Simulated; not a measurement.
# AlN (F-43m): F_N, q = −1, part 2 of 3

Aim: the structure, spin and electronic states of F_N in AlN (F-43m) with charge −1. The model is a cell of 54 host atoms with 1 N taken out and 1 F put in.

Plane-wave PAW DFT, r2SCAN, HSE06 and PBE0; relaxation and single points of a defect supercell at fixed charge in a uniform background.

So far: The structure; Relaxation, r2SCAN.

**3. Relaxation, HSE06**

Level of this step: plane-wave PAW DFT, HSE06; relaxation of all atoms of a supercell at fixed charge in a uniform background; PAW set soft_1.

A change of functional changes the forces, most of all where a carrier localises, so the structure is relaxed again under HSE06.

Contents of qm1_M1.hrelax/input.yaml:

```yaml
crystal:
  checkpoint: "../qm1_M1.relax.run"
  host: checkpoint
total_charge: -1
basis:
  ecutwfc: 420
  xc_grid: 2
hamiltonian:
  xc: hse06
  pseudopotentials: { kind: paw, paw: { folder: soft_1 } }
kpoints:
  mp_grid: { grid: [1, 1, 1], shift: [0.25, 0.25, 0.25] }
magnetization:
  spin_polarized: true
  initial_magnetization: 1
  spin_locking: { lock_magnetization: hard }
scf:
  occupations: { method: fixed }
  max_iter: 80
output:
  forces: true
  charged_corrections:
    epsilon: 4.64
    static_epsilon: 8.51
    defect_position: [0.416667, 0.416667, 0.416667]
relax:
  f_tol: 0.03
  max_steps: 40
  escape_saddle: false
checkpoint:
  write: "../qm1_M1.hrelax.run"
  compress: false
  write_wavefunctions: true
  write_every: 100000
```

On the command line:

```
> dft run input.yaml --threads 8 --pin off --max-ram 18841MiB --backend cpu --events-out ev --progress --plain --runs-dir out
```

Numbers of over 12 decimals in the logs are rounded to 6 here.

Log:

```text
[...]
Warning: kpoints.mp_grid.shift: disabling space-group detection — at a shift other than 0 and half a step a hybrid functional's run that is held to the crystal's symmetry can end above its lowest state, and by default nothing tells of it, so the full k-mesh [...]
crystal.checkpoint: the structure is that of <dir>, a `relax` run, at its step 21: its result, under r2scan at a charge of -1 e; 54 atoms read, 0 with a starting moment; this deck's functional is hse06; no density is read with it (checkpoint.read); [...]
exact exchange: scf.exx.singularity resolves to wigner_seitz, which cuts the screened interaction at the faces of the exchange supercell's Wigner-Seitz cell, so that each pair interacts once, at the shortest of its separations (the periodic images that this [...]
[...]
davidson cushion auto → on  (no smearing: the cushion is to keep the highest requested band from converging to the state above it; pin scf.eigensolver.cushion to override)
Crystal: 54 atoms, lattice volume = 563.102 Å³
Basis set: ecut = 420 eV, 10969 PW (Γ), exchange–correlation on 128×128×128 points (8 copies of the dense FFT grid, shifted against one another)
Bands: 164, of which v1, the nominal top of the filled ones, is band 110 counted from 1 (109 counted from 0)
Symmetry: 1 space group operations
k-points: 1
[...]
Starting moments: Σ|m| = 1 μB on 54 of 54 sites
[...]
SCF iter  14: F=-25359.943347 eV  HF=-25359.943347 eV  |F-HF|=5.49e-9  |Δ(HF+E_count)|=   2.10e-7  Δρ=2.40e-6 (↑2.40e-6 ↓1.47e-6)  dr2=5.25e-8  dr2_m=1.44e-8  M=1.000 μB ∫|m|=1.123 μB  ethr=6.29e-11  ⟨swp⟩=5.0  Hψ=1077  notcnv=0
SCF 1 converged in 14 iterations: F = -25359.943347 eV  dr2 = 5.25e-8
[...]
Starting moments: Σ|m| = 1 μB on 54 of 54 sites; this step starts from the density that it was given
[...]
Exchange kernel: α = 0.2500, screened, ω = 0.2079 Å⁻¹, Wigner–Seitz truncation, v(0) = 812.2802 eV·Å³, q-mesh 1×1×1, nearest image of the exchange supercell L = 9.27 Å, pair-density grid 40×40×40, without the augmentation charges, whose exchange is taken in [...]
Frozen-core exchange: fock
[...]
SCF iter   5: F=-25372.425350 eV  HF=-25372.425358 eV  |F-HF|=8.57e-6  |Δ(HF+E_count)|=   5.53e-5  Δρ=4.60e-5 (↑4.60e-5 ↓4.46e-5)  dr2=2.90e-5  dr2_m=3.99e-6  M=1.000 μB ∫|m|=1.189 μB  ethr=1.19e-7  ⟨swp⟩=5.0  Hψ=938  notcnv=0
SCF 2 stopped early in 5 iterations: F = -25372.425350 eV  dr2 = 2.90e-5
  Residual-converged pass: ⟨swp⟩=3.0  Hψ=830  notcnv=0  max |occ|·‖R‖ = 6.0e-6 eV (tolerance 6.7e-6 eV)  dr2=2.96e-5  dr2_m=4.01e-6  dr2_onsite=1.73e-6  max |Δocc| = 0.0e0
hybrid outer 1: dexx = +8.387e-2 eV, tail = 9.79e-5 eV
SCF iter   1: F=—  HF=-25372.425037 eV  |F-HF|=—  |Δ(HF+E_count)|=         —  Δρ=2.47e-5 (↑2.27e-5 ↓2.47e-5)  dr2=3.04e-6  dr2_m=1.87e-6  M=1.000 μB ∫|m|=1.190 μB  β_m=0.30  ethr=2.24e-7  ⟨swp⟩=5.5  Hψ=735  notcnv=0
[...]
SCF iter   5: F=-25372.425046 eV  HF=-25372.425046 eV  |F-HF|=2.67e-8  |Δ(HF+E_count)|=   4.24e-7  Δρ=1.99e-6 (↑1.99e-6 ↓1.96e-6)  dr2=5.95e-8  dr2_m=8.87e-9  M=1.000 μB ∫|m|=1.191 μB  ethr=6.09e-11  ⟨swp⟩=6.0  Hψ=1155  notcnv=0  defer=2
SCF 3 converged in 5 iterations: F = -25372.425046 eV  dr2 = 5.95e-8
[...]
hybrid outer 2: dexx = +4.693e-6 eV, tail = 1.45e-7 eV, Δε = 2.63e-3 eV (about 1.39e-4 eV left of the loop's levels), ΔF = 1.93e-3 eV/Å (tail 1.04e-3)
this state was not tested for a lower state beside it, because the functional holds exact exchange (a hybrid, or Hartree-Fock), whose exchange loop this test does not read (fock_operator); [...]
relax step   1: F+E_penalty+E_count = -25372.42504636 eV  Δ(F+E_penalty+E_count) = +0.000e0 eV  max|allowed force component| = 5.980e-2 eV/Å  Δτ_max = 0.0000 Å  (24 SCF iters, accepted)
[...]
relax step   2: F+E_penalty+E_count = -25372.42576256 eV  Δ(F+E_penalty+E_count) = -7.162e-4 eV  max|allowed force component| = 3.743e-2 eV/Å  Δτ_max = 0.0050 Å  (7 SCF iters, accepted)
relax step   3: F+E_penalty+E_count = -25372.42608976 eV  Δ(F+E_penalty+E_count) = -3.272e-4 eV  max|allowed force component| = 3.073e-2 eV/Å  Δτ_max = 0.0032 Å  (13 SCF iters, accepted)
[...]
relax step   4: F+E_penalty+E_count = -25372.42634255 eV  Δ(F+E_penalty+E_count) = -2.528e-4 eV  max|allowed force component| = 2.666e-2 eV/Å  Δτ_max = 0.0044 Å  (12 SCF iters, accepted)
hybrid SCF converged: 2 outer / 12 inner (+0 warm-up), last move |dexx| = 5.70e-8 eV, tail = 2.50e-9 eV
Magnetization: 1.0000 μB (110.0000 up, 109.0000 down)
Absolute magnetization: 1.1906 μB (∫|ρ↑−ρ↓|, with the PAW one-centre terms)
[...]
Per-site moments (μB) at R_I (Å): [(0.000472855, 0.778615), (0.000390474, 0.773706), (-0.000265812, 0.766080), [... 51 left out ...]
Free energy (F): -25372.426343 eV
[...]
Internal energy: -25372.426343 eV  (E = F + TS)
E sigma→0 (E₀):  -25372.426343 eV
Fermi energy:    10.061054 (↑ 10.061054, ↓ 7.481918) eV
[...]
--- Forces (eV/Å), atoms counted from 1 ---
  atom   1  Al    -0.00010382     0.00003658     0.00017520
  atom   2  N      0.00012508     0.00039485     0.00112247
  [... 7 atoms left out ...]
  atom  10  N      0.00205803    -0.00055339    -0.00239540
  [... 5 atoms left out ...]
  atom  16  N      0.00914803    -0.00967757    -0.00346885
  [... 5 atoms left out ...]
  atom  22  N     -0.00096149     0.00228296    -0.00293695
  [... 3 atoms left out ...]
  atom  26  N     -0.00971347    -0.00880942     0.00183213
  atom  27  Al     0.00650456     0.00527478     0.01148032
  atom  28  F     -0.00118118    -0.02665180    -0.00517182
  atom  29  Al    -0.00380337     0.01383946     0.01058328
  [... 3 atoms left out ...]
  atom  33  Al    -0.01137551     0.00553007    -0.00448822
  atom  34  N      0.00694013     0.00323746     0.00091961
  [... 10 atoms left out ...]
  atom  45  Al     0.01027644    -0.00697873    -0.00259388
  [... 9 atoms left out ...]
  max |Σ_I F_I| component: 4.14e-4 eV/Å
--- Charged-cell corrections in eV (Makov–Payne, q = -1.000 e, ε = 8.510) ---
[...]
E_corr1          = +0.295917  (monopole, q²α_M/2εL)
[...]
--- Band table (eV) ---
[...]
guard bands above this table: 15 of the run's 164 bands. The solve was not asked for them (output.publish_guard_bands: true or output.eigenvalues: true publishes all)
--- Relaxed structure (4 steps of the walk, 4 accepted, 0 SCFs on fresh bases) ---
  F+E_penalty+E_count = -25372.42634255 eV   max|allowed force component| = 2.666e-2 eV/Å
  atoms:
    - { symbol: Al, position: [-0.002701, 0.002396, -0.003552] }
    - { symbol: N, position: [0.082260, 0.084790, 0.080130] }
    [... 7 atoms left out ...]
    - { symbol: N, position: [0.080615, 0.420025, 0.414487] }
    [... 5 atoms left out ...]
    - { symbol: N, position: [0.089532, 0.746583, 0.412770] }
    [... 5 atoms left out ...]
    - { symbol: N, position: [0.417223, 0.083976, 0.414979] }
    [... 3 atoms left out ...]
    - { symbol: N, position: [0.413842, 0.417528, 0.087371] }
    - { symbol: Al, position: [0.329157, 0.336810, 0.341477] }
    - { symbol: F, position: [0.548157, 0.288462, 0.547587] }
    - { symbol: Al, position: [0.321844, 0.326717, 0.680203] }
    [... 3 atoms left out ...]
    - { symbol: Al, position: [0.348279, 0.655199, 0.326957] }
    - { symbol: N, position: [0.414272, 0.751306, 0.418468] }
    [... 10 atoms left out ...]
    - { symbol: Al, position: [0.676991, 0.346066, 0.318765] }
    [... 9 atoms left out ...]
```

Wall time 4.5 min (8 threads of Arm Neoverse V2, shared host); peak memory 2.1 GiB.

Relaxation path:

```csv
step,energy less that of the first step (eV),largest force component (eV/Å)
1,0.0000,0.0598
2,-0.0007,0.0374
3,-0.0010,0.0307
4,-0.0013,0.0267
```

The atoms that moved most (Å):

```csv
atom,dx,dy,dz,length
Al29,0.007,0.008,0.000,0.011
Al27,-0.004,-0.005,-0.002,0.007
F28,0.001,-0.005,0.000,0.006
```

The largest force component ends at 0.0267 eV/Å, within the tolerance of 0.03 eV/Å. The energy fell by 0.00 eV.

Neighbours of F28 at the end:

```csv
atom,distance (Å)
Al29,1.775
Al45,1.784
Al47,2.088
Al41,2.135
N30,2.329
N40,2.347
N46,2.352
N24,2.365
```

**4. Single point**

Defect states can disperse in a cell of this size, so the energy is taken again at a 2×2×2 shifted mesh, on the relaxed structure. This run also reports how far each state near the gap is spread, and the spin density at the nuclei.

The sampling is now a 2×2×2 shifted mesh.

Contents of qm1_M1.hyb/input.yaml:

```yaml
crystal:
  checkpoint: "../qm1_M1.hrelax.run"
  host: checkpoint
total_charge: -1
basis:
  ecutwfc: 420
  xc_grid: 2
hamiltonian:
  xc: hse06
  pseudopotentials: { kind: paw, paw: { folder: soft_1 } }
kpoints:
  mp_grid: { grid: [2, 2, 2], shift: [0.5, 0.5, 0.5] }
magnetization:
  spin_polarized: true
  initial_magnetization: 1
  spin_locking: { lock_magnetization: hard }
scf:
  occupations: { method: fixed }
  max_iter: 80
output:
  forces: true
  charged_corrections:
    epsilon: 4.64
    static_epsilon: 8.51
    defect_position: [0.416667, 0.416667, 0.416667]
  eigenvalues: true
  eigenstates: { localisation: true }
  populations: true
  efg: {}
  write_density: true
  write_potential: true
  volumetric_format: npy
checkpoint:
  read: "../qm1_M1.hrelax.run"
  write: "../qm1_M1.hyb.run"
  compress: false
  write_wavefunctions: false
  write_every: 100000
```

Log:

```text
[...]
Crystal: 54 atoms, lattice volume = 563.102 Å³
Basis set: ecut = 420 eV, 10969 PW (Γ), exchange–correlation on 128×128×128 points (8 copies of the dense FFT grid, shifted against one another)
Bands: 164, of which v1, the nominal top of the filled ones, is band 110 counted from 1 (109 counted from 0)
Symmetry: 1 space group operations
[...]
k-points: 4 of 8 (time reversal used)
[...]
Stability of the state it starts from, as read at its close in the collinear treatment: not read, because the functional holds exact exchange (a hybrid, or Hartree-Fock), whose exchange loop this test does not read (fock_operator); its run was given moments
[...]
Frozen-core exchange: fock
[...]
E_corr1          = +0.542727  (monopole, q²α_M/2εL)
  F Makov-Payne    = n/a  (the rows are of the electrons' constant alone; dft place-levels tells what screens the charge)
[...]
--- Band table (eV; the first three rows and the last of 8) ---
[...]
[... further k-points left out ...]
--- Löwdin populations: 54 sites ---
  site symbol       q [e]    m [muB]
     0     Al      1.9101     0.0014
     1      N      6.0441     0.0004
  [... 7 atoms left out ...]
     9      N      6.0472     0.0282
  [... 5 atoms left out ...]
    15      N      6.0221    -0.0021
  [... 5 atoms left out ...]
    21      N      6.0281     0.0209
  [... 3 atoms left out ...]
    25      N      6.0275    -0.0072
    26     Al      2.2577     0.1079
    27      F      7.4524     0.0071
    28     Al      2.0123     0.1536
  [... 3 atoms left out ...]
    32     Al      2.2767     0.1182
    33      N      6.0300     0.0295
  [... 10 atoms left out ...]
    44     Al      2.0544     0.1861
  [... 9 atoms left out ...]
  spilling = 0.008243 (of n_electrons = 219.000000)
[key lines of the parts left out:]
Magnetization: 1.0000 μB (110.0000 up, 109.0000 down)
Free energy (F): -25374.284535 eV
Fermi energy:    10.101127 (↑ 10.101127, ↓ 7.785753) eV
```

Wall time 6.3 min (8 threads); peak memory 8.1 GiB.

Under HSE06 at a 2×2×2 shifted mesh the largest force component on this structure is 0.23 eV/Å, so it isn't at rest in these settings.

From eigenstates.tsv, first k-point; energies on the run's zero. The participation number counts the atoms that a state is spread over, of 54; bands count from 0.

```csv
spin,band,energy (eV),occupation,participation,largest share on,share
down,103,5.704,1.00,26.6,N24,0.07
down,104,5.759,1.00,28.1,N22,0.07
down,105,5.798,1.00,27.0,N40,0.09
down,106,5.966,1.00,26.7,N40,0.07
down,107,6.007,1.00,29.1,N40,0.07
down,108,7.517,1.00,9.1,Al33,0.21
down,109,11.496,0.00,25.1,Al33,0.12
down,110,11.773,0.00,30.1,Al29,0.08
down,111,11.890,0.00,42.1,Al27,0.07
down,112,11.936,0.00,46.3,Al29,0.04
down,113,11.999,0.00,37.6,Al45,0.07
up,104,5.742,1.00,27.4,N40,0.07
up,105,5.784,1.00,27.3,N40,0.09
up,106,5.954,1.00,26.3,N40,0.08
up,107,5.996,1.00,28.9,N40,0.07
up,108,7.123,1.00,10.7,Al33,0.19
up,109,10.101,1.00,13.3,Al45,0.14
up,110,11.562,0.00,29.0,Al27,0.09
up,111,11.721,0.00,30.5,Al29,0.09
up,112,11.892,0.00,39.8,Al27,0.06
up,113,11.932,0.00,46.8,Al17,0.03
up,114,12.375,0.00,41.6,Al33,0.06
```

Under HSE06 at the first k-point of a 2×2×2 shifted mesh, the highest filled state is spin up, spread over 13 of 54 atoms, and the lowest empty one, 1.40 eV above it, is spin down, spread over 25 of 54 atoms.

Löwdin populations of the atoms near the centre, and their excess over far atoms of the same element, which can also hold differences between inequivalent host sites (the log counts sites from 0):

```csv
atom,distance from the centre (Å),electrons,excess
F28,1.72,7.452,-
Al33,1.81,2.277,0.359
Al27,1.84,2.258,0.340
Al45,1.97,2.054,0.136
Al29,2.00,2.012,0.094
N16,3.05,6.022,-0.018
N26,3.06,6.027,-0.013
N22,3.09,6.028,-0.012
```

The largest moments in the atoms' spheres: N44 0.03, N12 0.03, N32 0.02, N10 0.02, N34 0.02, N46 0.02 μB.

Contact couplings A = (2/3) μ0 ge μB gN μN ρs / (2S h), for each element's most abundant magnetic isotope:

```csv
atom,isotope,distance from the centre (Å),contact spin density (e/Å³),A (MHz)
Al45,27Al,1.97,0.936,161.7
Al29,27Al,2.00,0.700,121.0
Al27,27Al,1.84,0.618,106.7
Al33,27Al,1.81,0.378,65.3
F28,19F,1.72,0.0398,24.8
N44,14N,3.16,0.412,19.7
Al7,27Al,4.75,0.110,19.1
N12,14N,3.13,0.336,16.1
N34,14N,3.10,0.312,14.9
Al21,27Al,4.76,0.0842,14.5
```

Spin density in the ac plane at fractional y = 0.417, through the centre, with atoms of N within 0.45 Å of it.

Ten even steps from '0' (-1.55 × 1e-2 e/Å³) to '9' (7.75 × 1e-2 e/Å³), each cell a mean:
```
11111111111111111111222221
21111111111111111111122222
22111111111111111111112222
22111111111111111111111122
23111111111111111111111111
12442111111111111111111111
12783111111111111111111111
12342111111111111111111111
11111122211111111111111111
11112344321111111111111111
11112456532111111111111111
12112467642111111111221111
12421356642112211221222111
23562245531123432134332222
23353123320025763125422222
22122111100025996312321111
11111111100013797421111111
11111111110012465321111111
11111111111111233211111111
11111111111111111122111111
11111111110011111256311111
11111111111011111279411111
11111111111111111122321111
11111111111111111111332111
```
Columns run along a (9.3 Å), rows up along c (9.3 Å). Atoms in or near the plane, at fractional coordinates: N at (0.08, 0.08), N at (0.08, 0.41), N at (0.08, 0.75), N at (0.41, 0.09), N at (0.40, 0.76), N at (0.75, 0.07), N at (0.76, 0.41), N at (0.74, 0.75).

[end of part 2 of 3]

[Logs are printed without paths, hosts, clocks, repeated set-up lines and the standing remarks that a program may print on its own settings, such as how far it seeks lower states.]

[Hosts, paths, dates, database ids (printed as entryN), source tags and the programs' standing remarks are cut or masked in the printed files.]

[A defect's name tells the site on which it was built; relaxed atoms can leave that site.]

[For some hosts the program warned that the k-mesh of the response run may be too coarse for force constants and the static dielectric constant; such warnings are not shown here.]
